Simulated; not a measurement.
Computed results, one entry a study.

**Simulated STM of V(110)-(2x2)-In surface alloy**

The cell holds 16 atoms: 15 V and 1 In. Cell: a = 5.231 Å, b = 5.231 Å, c = 23.706 Å, α = 90.0°, β = 90.0°, γ = 70.5°. Vacuum lies along c.

```
method                                                                : plane-wave DFT, PBE-D3(BJ), built-in PAW; Tersoff-Hamann images (and 4 further levels or steps)
program                                                               : unnamed code
settings of one run                                                   : cutoff 420 eV, 12×12×1 k-mesh, Fermi-Dirac occupations, smearing width 0.05 eV, surface V(110)-(2x2)-In surface alloy, biases (-0.1, -0.5, -1, 0.1, 0.5, 1) V, heights (2.5, 4) Å, PAW set soft 2
cost                                                                  : 6 runs, 31 min in all on 4 threads of Arm Neoverse N1, shared host (the runs of this entry)
notes                                                                 : This run has no spin polarisation, although V can carry a moment. The program’s warnings: xc potential rough in thin density. Windows of 0.1 eV or less hold few states of the mesh, so their images are sensitive to sampling. The in-plane cell was held at the value typed in, not relaxed. The main runs have no spin polarisation; a magnetic state could lie lower and would change these results. Spin-orbit coupling is left out, which matters for the bands of elements this heavy.
work function                                                         : 4.45 eV
filled states, sample bias -0.1 V, setpoint the mean density at 2.5 Å : corrugation 0.24 Å, highest over In
filled states, sample bias -0.1 V, setpoint the mean density at 4 Å   : corrugation 0.15 Å, highest 1.5 Å off the nearest upper atom (In)
filled states, sample bias -0.5 V, setpoint the mean density at 2.5 Å : corrugation 0.22 Å, highest over In
filled states, sample bias -0.5 V, setpoint the mean density at 4 Å   : corrugation 0.083 Å, highest over In
filled states, sample bias -1 V, setpoint the mean density at 2.5 Å   : corrugation 0.33 Å, highest over In
filled states, sample bias -1 V, setpoint the mean density at 4 Å     : corrugation 0.15 Å, highest over In
empty states, sample bias +0.1 V, setpoint the mean density at 2.5 Å  : corrugation 0.40 Å, highest over In
empty states, sample bias +0.1 V, setpoint the mean density at 4 Å    : corrugation 0.28 Å, highest 1.5 Å off the nearest upper atom (In)
empty states, sample bias +0.5 V, setpoint the mean density at 2.5 Å  : corrugation 0.28 Å, highest over In
empty states, sample bias +0.5 V, setpoint the mean density at 4 Å    : corrugation 0.094 Å, highest over In
empty states, sample bias +1 V, setpoint the mean density at 2.5 Å    : corrugation 0.17 Å, highest over In
empty states, sample bias +1 V, setpoint the mean density at 4 Å      : corrugation 0.043 Å, highest over V
```

The bright spots lie over In or, by bias and height, over a site between the upper atoms in the filled states and over In or, by bias and height, over a site between the upper atoms or, by bias and height, over V in the empty states, with corrugations from 0.043 to 0.40 Å. Between 3 and 5 Å the density falls as exp(−2κz) with κ from 1.08 to 1.19 Å⁻¹, so the current drops by a factor of 8.7 to 11 per ångström.

[Logs are printed without paths, hosts, clocks, repeated set-up lines and the standing remarks that a program may print on its own settings, such as how far it seeks lower states.]

[Hosts, paths, dates, database ids (printed as entryN), source tags and the programs' standing remarks are cut or masked in the printed files.]
